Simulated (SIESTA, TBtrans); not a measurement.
**Green-function transport: 4 layers of VN(001) between V(100) leads (relaxed at zero bias, lead layers held)**

Aim: how much does the transmission of 4 layers of VN(001) between V(100) leads (relaxed at zero bias, lead layers held) hang on the level of theory, and what does each level cost? The current runs along the third cell vector; the first and last atoms are layers of the leads.

Main program and level: SIESTA 5.4.2 and TBtrans 5.4.2; PBE, numerical atomic orbitals (DZP), PseudoDojo norm-conserving files converted to PSML; other levels are named step by step, in the first sound run; inputs show where later runs differ.

This is a report of a sequence of runs, with most program output left out.

## Step 1: The structure

The cell holds 24 atoms: 20 V and 4 N. Cell: a = 2.990 Å, b = 2.990 Å, c = 32.715 Å, α = 90.0°, β = 90.0°, γ = 90.0°. Regions: left electrode layer, 6 atoms (6 V); scattering region, 12 atoms (8 V and 4 N); right electrode layer, 6 atoms (6 V). The structure's axis is c.

## Step 2: Relaxation with the leads held

The cell was put together by a script, and a conductance hangs on how the channel binds, so the channel relaxes first, in a cell of fixed length. The input lists the atoms that are held; the electrode layers are among them, since they must match the electrode run.

Contents of RELAX.fdf:

```
SystemLabel RELAX
NumberOfAtoms 24
NumberOfSpecies 2
%block ChemicalSpeciesLabel
  1 23 V
  2 7 N
%endblock ChemicalSpeciesLabel
LatticeConstant 1.0 Ang
%block LatticeVectors
  2.990000 0.000000 0.000000
  0.000000 2.990000 0.000000
  0.000000 0.000000 32.715000
%endblock LatticeVectors
AtomicCoordinatesFormat Ang
%block AtomicCoordinatesAndAtomicSpecies
  0.000000 0.000000 0.747500 1
  1.495000 1.495000 2.242500 1
  0.000000 0.000000 3.737500 1
  1.495000 1.495000 5.232500 1
  0.000000 0.000000 6.727500 1
  1.495000 1.495000 8.222500 1
  0.000000 0.000000 9.717500 1
  1.495000 1.495000 11.212500 1
  1.495000 1.495000 13.312500 2
  0.000000 0.000000 13.312500 1
  0.000000 0.000000 15.342500 2
  1.495000 1.495000 15.342500 1
  1.495000 1.495000 17.372500 2
  0.000000 0.000000 17.372500 1
  0.000000 0.000000 19.402500 2
  1.495000 1.495000 19.402500 1
  0.000000 0.000000 21.502500 1
  1.495000 1.495000 22.997500 1
  0.000000 0.000000 24.492500 1
  1.495000 1.495000 25.987500 1
  0.000000 0.000000 27.482500 1
  1.495000 1.495000 28.977500 1
  0.000000 0.000000 30.472500 1
  1.495000 1.495000 31.967500 1
%endblock AtomicCoordinatesAndAtomicSpecies
XC.Functional GGA
XC.Authors PBE
PAO.BasisSize DZP
PAO.EnergyShift 0.01 Ry
PAO.SplitNorm 0.15
Mesh.Cutoff 200 Ry
ElectronicTemperature 1200 K
Spin non-polarized
MaxSCFIterations 100
SCF.MustConverge false
SCF.DM.Tolerance 0.001
SCF.H.Tolerance 0.01 eV
SCF.Mixer.Method Pulay
SCF.Mixer.Weight 0.1
SCF.Mixer.History 8
WriteMullikenPop 1
%block kgrid.MonkhorstPack
  4 0 0 0.0
  0 4 0 0.0
  0 0 1 0.0
%endblock kgrid.MonkhorstPack
Diag.ParallelOverK true
MD.TypeOfRun Broyden
MD.Steps 14
MD.MaxForceTol 0.1 eV/Ang
MD.MaxDispl 0.15 Ang
Geometry.Must.Converge false
WriteForces true
WriteMDXmol true
%block Geometry.Constraints
  atom [1 -- 6]
  atom [19 -- 24]
%endblock Geometry.Constraints
```

Command:

```bash
$ OMP_NUM_THREADS=1 mpirun -n 4 siesta RELAX.fdf > relax.out
```

The job ended after 8.3 min (4 MPI ranks of Intel Xeon Platinum 8375C at 2.90GHz (Ice Lake), shared host; peak memory 1.1 GiB).

Step by step:

| step | energy less that of the first step (eV) |
| --- | --- |
| 1 | 0.0000 |
| 2 | -0.1531 |
| 3 | -0.3690 |
| 4 | -0.3793 |
| 5 | -0.4604 |

The atoms that moved most (Å):

| atom | dx | dy | dz | length |
| --- | --- | --- | --- | --- |
| V12 | 0.000 | 0.000 | -0.125 | 0.125 |
| V14 | 0.000 | 0.000 | 0.125 | 0.125 |
| N15 | 0.000 | 0.000 | 0.103 | 0.103 |
| N9 | 0.000 | 0.000 | -0.103 | 0.103 |
| V8 | 0.000 | 0.000 | 0.081 | 0.081 |
| V17 | 0.000 | 0.000 | -0.081 | 0.081 |
| V18 | 0.000 | 0.000 | -0.070 | 0.070 |
| V7 | 0.000 | 0.000 | 0.070 | 0.070 |

Final coordinates:

```xyz
24
Lattice="2.9900 0.0000 0.0000 0.0000 2.9900 0.0000 0.0000 0.0000 32.7150" Properties=species:S:1:pos:R:3 pbc="T T T"
V     0.0000    0.0000    0.7475
V     1.4950    1.4950    2.2425
V     0.0000    0.0000    3.7375
V     1.4950    1.4950    5.2325
V     0.0000    0.0000    6.7275
V     1.4950    1.4950    8.2225
V     0.0000    0.0000    9.7873
V     1.4950    1.4950   11.2934
N     1.4950    1.4950   13.2091
V     0.0000    0.0000   13.3298
N     0.0000    0.0000   15.3380
V     1.4950    1.4950   15.2176
N     1.4950    1.4950   17.3772
V     0.0000    0.0000   17.4974
N     0.0000    0.0000   19.5060
V     1.4950    1.4950   19.3852
V     0.0000    0.0000   21.4216
V     1.4950    1.4950   22.9276
V     0.0000    0.0000   24.4925
V     1.4950    1.4950   25.9875
V     0.0000    0.0000   27.4825
V     1.4950    1.4950   28.9775
V     0.0000    0.0000   30.4725
V     1.4950    1.4950   31.9675
```

Numbers from this step:

- free energy: -41291.9367 eV
- Fermi energy: -6.145 eV
- orbitals: 432
- largest force component on a free atom: 0.07870 eV/Å
- geometry steps: 6

The path lists 5 of the run's 6 geometries; the energy of the last one is missing from the table. From the first geometry to the last the energy changes by -0.459 eV.

## Step 3: The electrode

This step: PBE, numerical atomic orbitals (DZP), PseudoDojo norm-conserving files converted to PSML; periodic bulk run (SIESTA 5.4.2).

System of this step: principal layer of the lead. The cell holds 6 atoms: 6 V. Its edges and angles: a = 2.990 Å, b = 2.990 Å, c = 8.970 Å, α = 90.0°, β = 90.0°, γ = 90.0°. The structure's axis is c.

The half-infinite leads enter through self-energies, which come from the Hamiltonian of one bulk principal layer. This run also gives the lead's Fermi level, to which the junction is matched.

Contents of ELEC.fdf:

```
SystemLabel ELEC
NumberOfAtoms 6
NumberOfSpecies 2
%block ChemicalSpeciesLabel
  1 23 V
  2 7 N
%endblock ChemicalSpeciesLabel
LatticeConstant 1.0 Ang
%block LatticeVectors
  2.990000 0.000000 0.000000
  0.000000 2.990000 0.000000
  0.000000 0.000000 8.970000
%endblock LatticeVectors
AtomicCoordinatesFormat Ang
%block AtomicCoordinatesAndAtomicSpecies
  0.000000 0.000000 0.747500 1
  1.495000 1.495000 2.242500 1
  0.000000 0.000000 3.737500 1
  1.495000 1.495000 5.232500 1
  0.000000 0.000000 6.727500 1
  1.495000 1.495000 8.222500 1
%endblock AtomicCoordinatesAndAtomicSpecies
XC.Functional GGA
XC.Authors PBE
PAO.BasisSize DZP
PAO.EnergyShift 0.01 Ry
PAO.SplitNorm 0.15
Mesh.Cutoff 300 Ry
ElectronicTemperature 300 K
Spin non-polarized
MaxSCFIterations 200
SCF.MustConverge true
SCF.DM.Tolerance 0.0001
SCF.H.Tolerance 0.001 eV
SCF.Mixer.Method Pulay
SCF.Mixer.Weight 0.05
SCF.Mixer.History 10
WriteMullikenPop 1
%block kgrid.MonkhorstPack
  10 0 0 0.0
  0 10 0 0.0
  0 0 12 0.0
%endblock kgrid.MonkhorstPack
Diag.ParallelOverK true
TS.HS.Save true
TS.DE.Save true
```

Command:

```bash
$ OMP_NUM_THREADS=1 mpirun -n 4 siesta ELEC.fdf > periodic.lead.out
```

Run time: 28 s. Hardware: 4 MPI ranks; peak memory 0.78 GiB.

Numbers from this step:

```yaml
free_energy: -12046.2361 eV
fermi_energy: -6.671 eV
orbitals: 114
largest_coupling_past_the_next_principal_layer: 0 eV
```

SIESTA lists orbital radii in bohr. The longest on the lead's atoms, 7.34 bohr, is 3.88 Å, so two such orbitals overlap up to 7.77 Å; the nearest atoms of layers two apart are 10.68 Å apart. The projectors of the pseudopotentials let the Hamiltonian reach a little farther than the overlap.

The open system couples each principal layer to its neighbours alone. The stored Hamiltonian has no element past the next layer.

## Step 4: Self-consistent junction, 0 V, case PBE, DZP, periodic

This step: PBE, numerical atomic orbitals (DZP), PseudoDojo norm-conserving files converted to PSML; periodic run of the junction (SIESTA 5.4.2).

System of this step: 4 layers of VN(001) between V(100) leads as built, then relaxed. The cell holds 24 atoms: 20 V and 4 N. Cell: a = 2.990 Å, b = 2.990 Å, c = 32.715 Å, α = 90.0°, β = 90.0°, γ = 90.0°. Regions: left electrode layer, 6 atoms (6 V); scattering region, 12 atoms (8 V and 4 N); right electrode layer, 6 atoms (6 V). The structure's axis is c.

The junction runs as a periodic cell, and its Hamiltonian is saved for the transmission.

Contents of DEV.fdf:

```
SystemLabel DEV
NumberOfAtoms 24
NumberOfSpecies 2
%block ChemicalSpeciesLabel
  1 23 V
  2 7 N
%endblock ChemicalSpeciesLabel
LatticeConstant 1.0 Ang
%block LatticeVectors
  2.990000 0.000000 0.000000
  0.000000 2.990000 0.000000
  0.000000 0.000000 32.715000
%endblock LatticeVectors
AtomicCoordinatesFormat Ang
%block AtomicCoordinatesAndAtomicSpecies
  0.000000 0.000000 0.747500 1
  1.495000 1.495000 2.242500 1
  0.000000 0.000000 3.737500 1
  1.495000 1.495000 5.232500 1
  0.000000 0.000000 6.727500 1
  1.495000 1.495000 8.222500 1
  0.000000 -0.000000 9.787269 1
  1.495000 1.495000 11.293405 1
  1.495000 1.495000 13.209102 2
  0.000000 0.000000 13.329780 1
  0.000000 0.000000 15.337954 2
  1.495000 1.495000 15.217551 1
  1.495000 1.495000 17.377181 2
  -0.000000 0.000000 17.497440 1
  0.000000 0.000000 19.505983 2
  1.495000 1.495000 19.385177 1
  -0.000000 -0.000000 21.421607 1
  1.495000 1.495000 22.927644 1
  0.000000 0.000000 24.492500 1
  1.495000 1.495000 25.987500 1
  0.000000 0.000000 27.482500 1
  1.495000 1.495000 28.977500 1
  0.000000 0.000000 30.472500 1
  1.495000 1.495000 31.967500 1
%endblock AtomicCoordinatesAndAtomicSpecies
XC.Functional GGA
XC.Authors PBE
PAO.BasisSize DZP
PAO.EnergyShift 0.01 Ry
PAO.SplitNorm 0.15
Mesh.Cutoff 300 Ry
ElectronicTemperature 300 K
Spin non-polarized
MaxSCFIterations 200
SCF.MustConverge true
SCF.DM.Tolerance 0.0001
SCF.H.Tolerance 0.001 eV
SCF.Mixer.Method Pulay
SCF.Mixer.Weight 0.05
SCF.Mixer.History 10
WriteMullikenPop 1
%block kgrid.MonkhorstPack
  10 0 0 0.0
  0 10 0 0.0
  0 0 2 0.0
%endblock kgrid.MonkhorstPack
%block TS.Elecs
  Left
  Right
%endblock TS.Elecs
%block TS.Elec.Left
  HS ELEC.TSHS
  DM-init bulk
  chemical-potential Left
  semi-inf-direction -A3
  electrode-position 1
  bulk true
  Eta 0.0001 eV
  Out-of-core true
  tbt.Out-of-core false
%endblock TS.Elec.Left
%block TS.Elec.Right
  HS ELEC.TSHS
  DM-init bulk
  chemical-potential Right
  semi-inf-direction +A3
  electrode-position end -1
  bulk true
  Eta 0.0001 eV
  Out-of-core true
  tbt.Out-of-core false
%endblock TS.Elec.Right
%block TS.ChemPots
  Left
  Right
%endblock TS.ChemPots
%block TS.ChemPot.Left
  mu V/2
  contour.eq
    begin
      C-Left
      T-Left
    end
%endblock TS.ChemPot.Left
%block TS.Contour.C-Left
  part circle
  from -90.0 eV + V/2 to -10 kT + V/2
  points 40
  method g-legendre
%endblock TS.Contour.C-Left
%block TS.Contour.T-Left
  part tail
  from prev to inf
  points 10
  method g-fermi
%endblock TS.Contour.T-Left
%block TS.ChemPot.Right
  mu -V/2
  contour.eq
    begin
      C-Right
      T-Right
    end
%endblock TS.ChemPot.Right
%block TS.Contour.C-Right
  part circle
  from -90.0 eV - V/2 to -10 kT - V/2
  points 40
  method g-legendre
%endblock TS.Contour.C-Right
%block TS.Contour.T-Right
  part tail
  from prev to inf
  points 10
  method g-fermi
%endblock TS.Contour.T-Right
TS.Elecs.Neglect.Principal true
TS.Contours.Eq.Pole 2.5 eV
%block TS.Contours.nEq
  neq
%endblock TS.Contours.nEq
%block TS.Contour.nEq.neq
  part line
  from -|V|/2 - 5 kT to |V|/2 + 5 kT
  delta 0.02 eV
  method mid-rule
%endblock TS.Contour.nEq.neq
Diag.ParallelOverK true
SaveElectrostaticPotential true
DM.UseSaveDM true
SolutionMethod diagon
TS.HS.Save true
```

Command:

```bash
$ OMP_NUM_THREADS=1 mpirun -n 4 siesta DEV.fdf > periodic.scf0.out
```

Elapsed: 5.4 min, on 4 MPI ranks; peak memory 1.2 GiB.

This step gave:

```yaml
free_energy: -41290.9451 eV
fermi_energy: -6.118 eV
orbitals: 432
lead_step: 0.01839 eV
```

This run is periodic; the leads' self-energies come in only at the next step. Counted from each run's Fermi level, the end layer's on-site energies lie 0.018 eV from those of the bulk electrode, a small step on average.

## Step 5: Transmission at zero bias, case PBE, DZP, periodic

This step: PBE, numerical atomic orbitals (DZP), PseudoDojo norm-conserving files converted to PSML; Hamiltonian of the periodic cell between leads' self-energies (TBtrans 5.4.2).

T(E) comes from the Green function of the saved Hamiltonian with both leads attached, energy by energy.

Contents of TBT.fdf:

```
TS.Voltage 0 eV
TBT.HS DEV.TSHS
%block TBT.k
  18 0 0 0.0
  0 18 0 0.0
  0 0 1 0.0
%endblock TBT.k
%block TBT.Contour.line
  from -1.02 eV to 1.02 eV
  delta 0.04 eV
  method mid-rule
%endblock TBT.Contour.line
TBT.T.Bulk true
TBT.DOS.Gf true
TBT.T.Eig 0
TBT.Elecs.Eta 0.0001 eV
%include DEV.fdf
```

Command:

```bash
$ OMP_NUM_THREADS=1 mpirun -n 4 tbtrans TBT.fdf > periodic.tbt0.out
```

It took 3.2 min on 4 MPI ranks; peak memory 0.24 GiB.

This step gave:

* transmission at the Fermi level: 0.2666
* open channels of the lead: 2.537
* conductance: 0.2832 G₀
* conductance per area: 2.45e14 S/m²

One spin. Transmission against energy, zero at the Fermi level:

energy (eV), transmission and a bar from the least value:
```
   -1.000      0.382 ############################
   -0.960      0.369 ##########################
   -0.920      0.402 ##############################
   -0.880      0.378 ###########################
   -0.840      0.337 ######################
   -0.800      0.330 #####################
   -0.720      0.279 ###############
   -0.680      0.300 #################
   -0.640      0.263 #############
   -0.560      0.291 ################
   -0.520      0.281 ###############
   -0.440      0.258 ############
   -0.400      0.282 ###############
   -0.360      0.276 ##############
   -0.280      0.236 #########
   -0.240      0.232 #########
   -0.200      0.240 ##########
   -0.120      0.279 ###############
   -0.080      0.278 ###############
   -0.040      0.254 ############
    0.000      0.267 #############
    0.040      0.314 ###################
    0.080      0.347 #######################
    0.120      0.362 #########################
    0.160      0.382 ############################
    0.200      0.372 ##########################
    0.240      0.341 ######################
    0.280      0.364 #########################
    0.360      0.297 #################
    0.400      0.253 ############
    0.440      0.267 #############
    0.520      0.160 
    0.560      0.209 ######
    0.640      0.203 #####
    0.680      0.223 ########
    0.720      0.235 #########
    0.800      0.179 ##
    0.840      0.232 #########
    0.880      0.211 ######
    0.960      0.187 ###
    1.000      0.215 #######
```

At the mean Fermi level; k in fractions of b1, b2. Transmission by k, the first 40 of 164 rows:

| k1 | k2 | weight | t |
| --- | --- | --- | --- |
| -0.4444 | 0 | 0.006173 | 0.9997 |
| -0.3889 | 0 | 0.006173 | 0.9503 |
| -0.3333 | 0 | 0.006173 | 1.032 |
| -0.2778 | 0 | 0.006173 | 1.729 |
| -0.2222 | 0 | 0.006173 | 0.5582 |
| -0.1667 | 0 | 0.006173 | 0.2656 |
| -0.1111 | 0 | 0.006173 | 9.29e-4 |
| -0.05556 | 0 | 0.006173 | 8.08e-5 |
| 0 | 0 | 0.003086 | 1.87e-5 |
| 0.5 | 0 | 0.003086 | 0.3403 |
| -0.4444 | 0.05556 | 0.006173 | 0.7298 |
| -0.3889 | 0.05556 | 0.006173 | 0.8457 |
| -0.3333 | 0.05556 | 0.006173 | 0.8151 |
| -0.2778 | 0.05556 | 0.006173 | 1.263 |
| -0.2222 | 0.05556 | 0.006173 | 0.638 |
| -0.1667 | 0.05556 | 0.006173 | 0.293 |
| -0.1111 | 0.05556 | 0.006173 | 0.1087 |
| -0.05556 | 0.05556 | 0.006173 | 1.33e-4 |
| 0 | 0.05556 | 0.006173 | 8.08e-5 |
| 0.05556 | 0.05556 | 0.006173 | 1.33e-4 |
| 0.1111 | 0.05556 | 0.006173 | 0.1087 |
| 0.1667 | 0.05556 | 0.006173 | 0.293 |
| 0.2222 | 0.05556 | 0.006173 | 0.638 |
| 0.2778 | 0.05556 | 0.006173 | 1.263 |
| 0.3333 | 0.05556 | 0.006173 | 0.8151 |
| 0.3889 | 0.05556 | 0.006173 | 0.8457 |
| 0.4444 | 0.05556 | 0.006173 | 0.7298 |
| 0.5 | 0.05556 | 0.006173 | 0.587 |
| -0.4444 | 0.1111 | 0.006173 | 0.2359 |
| -0.3889 | 0.1111 | 0.006173 | 0.1168 |
| -0.3333 | 0.1111 | 0.006173 | 0.1173 |
| -0.2778 | 0.1111 | 0.006173 | 0.2466 |
| -0.2222 | 0.1111 | 0.006173 | 0.3513 |
| -0.1667 | 0.1111 | 0.006173 | 0.3217 |
| -0.1111 | 0.1111 | 0.006173 | 0.1926 |
| -0.05556 | 0.1111 | 0.006173 | 0.1087 |
| 0 | 0.1111 | 0.006173 | 9.29e-4 |
| 0.05556 | 0.1111 | 0.006173 | 0.1087 |
| 0.1111 | 0.1111 | 0.006173 | 0.1926 |
| 0.1667 | 0.1111 | 0.006173 | 0.3217 |

Mulliken DOS an atom, one spin over height of the atomic layer and energy from the Fermi level.

Ten even steps from '0' (0.2 states/eV) to '9' (38.2 states/eV), each cell a mean:
```
00000000
00000000
00000000
00000000
00000000
00000000
00000000
41000003
00000000
92000000
00000000
00000000
00000000
00000000
00000000
00000000
00000000
00000000
00000000
00000000
00000000
00000000
```
Columns: height of the atomic layer (Å) from 9.79 to 22.9 (not evenly spaced); rows upwards: energy from the Fermi level (eV) from -1 to 1.

One spin. The open channels of the lead by energy, zero at the Fermi level:

| energy (eV) | open channels of the lead |
| --- | --- |
| -1.000 | 1.92 |
| -0.920 | 2.00 |
| -0.880 | 2.02 |
| -0.800 | 2.13 |
| -0.720 | 2.22 |
| -0.640 | 2.31 |
| -0.600 | 2.10 |
| -0.520 | 2.30 |
| -0.440 | 2.18 |
| -0.360 | 2.50 |
| -0.320 | 2.57 |
| -0.240 | 2.85 |
| -0.160 | 2.84 |
| -0.120 | 2.77 |
| -0.040 | 2.62 |
| 0.000 | 2.54 |
| 0.040 | 2.39 |
| 0.120 | 2.23 |
| 0.160 | 2.18 |
| 0.240 | 1.98 |
| 0.320 | 1.71 |
| 0.360 | 1.50 |
| 0.440 | 1.23 |
| 0.520 | 1.20 |
| 0.600 | 1.17 |
| 0.640 | 1.09 |
| 0.720 | 1.05 |
| 0.800 | 1.08 |
| 0.880 | 1.07 |
| 0.920 | 1.07 |
| 1.000 | 1.01 |

One spin; device region. Table of density of states, device by energy, zero at the Fermi level; read off at these points:

energy (eV), density of states, device (states/eV) and a bar:
```
   -1.000          6 #
   -0.920          7 #
   -0.800         11 ##
   -0.720          6 #
   -0.600          6 #
   -0.520          8 #
   -0.440          6 #
   -0.320         10 ##
   -0.240          6 #
   -0.160          6 
   -0.040          7 #
    0.000          7 #
    0.040          7 #
    0.160        124 ##############################
    0.240          6 #
    0.320        100 ########################
    0.440          7 #
    0.520          4 
    0.600          4 
    0.720          6 
    0.800          7 #
    0.920          5 
    1.000          4
```

The conductance is 0.283 G0. The layers next to the electrodes carry up to 2.9 times the density of states of their neighbours, as a mean over the energy window, which a clean join to the bulk electrodes would not give, so these densities of states aren't the junction's own. In two junctions of this kind that were run again with their own Hamiltonian in the electrode layers, the excess vanished and the conductance moved by 4 and 5 % (one of them with a smaller broadening too); single k-points can move more. By hand: With G0 = 2e²/h = 77.48 µS, G = 0.283 × 77.48 µS = 21.9 µS, a resistance of 45.6 kΩ a cell. Per area that is a resistance of 0.00407 Ω µm², or 3.62 fΩ m² once the contact resistance of the lead's 2.526 channels (thermal mean) is taken off.

[end of part 1 of 2]

[Logs are printed without paths, hosts, clocks, repeated set-up lines and the standing remarks that a program may print on its own settings, such as how far it seeks lower states.]

[Hosts, paths, dates, database ids (printed as entryN), source tags and the programs' standing remarks are cut or masked in the printed files.]
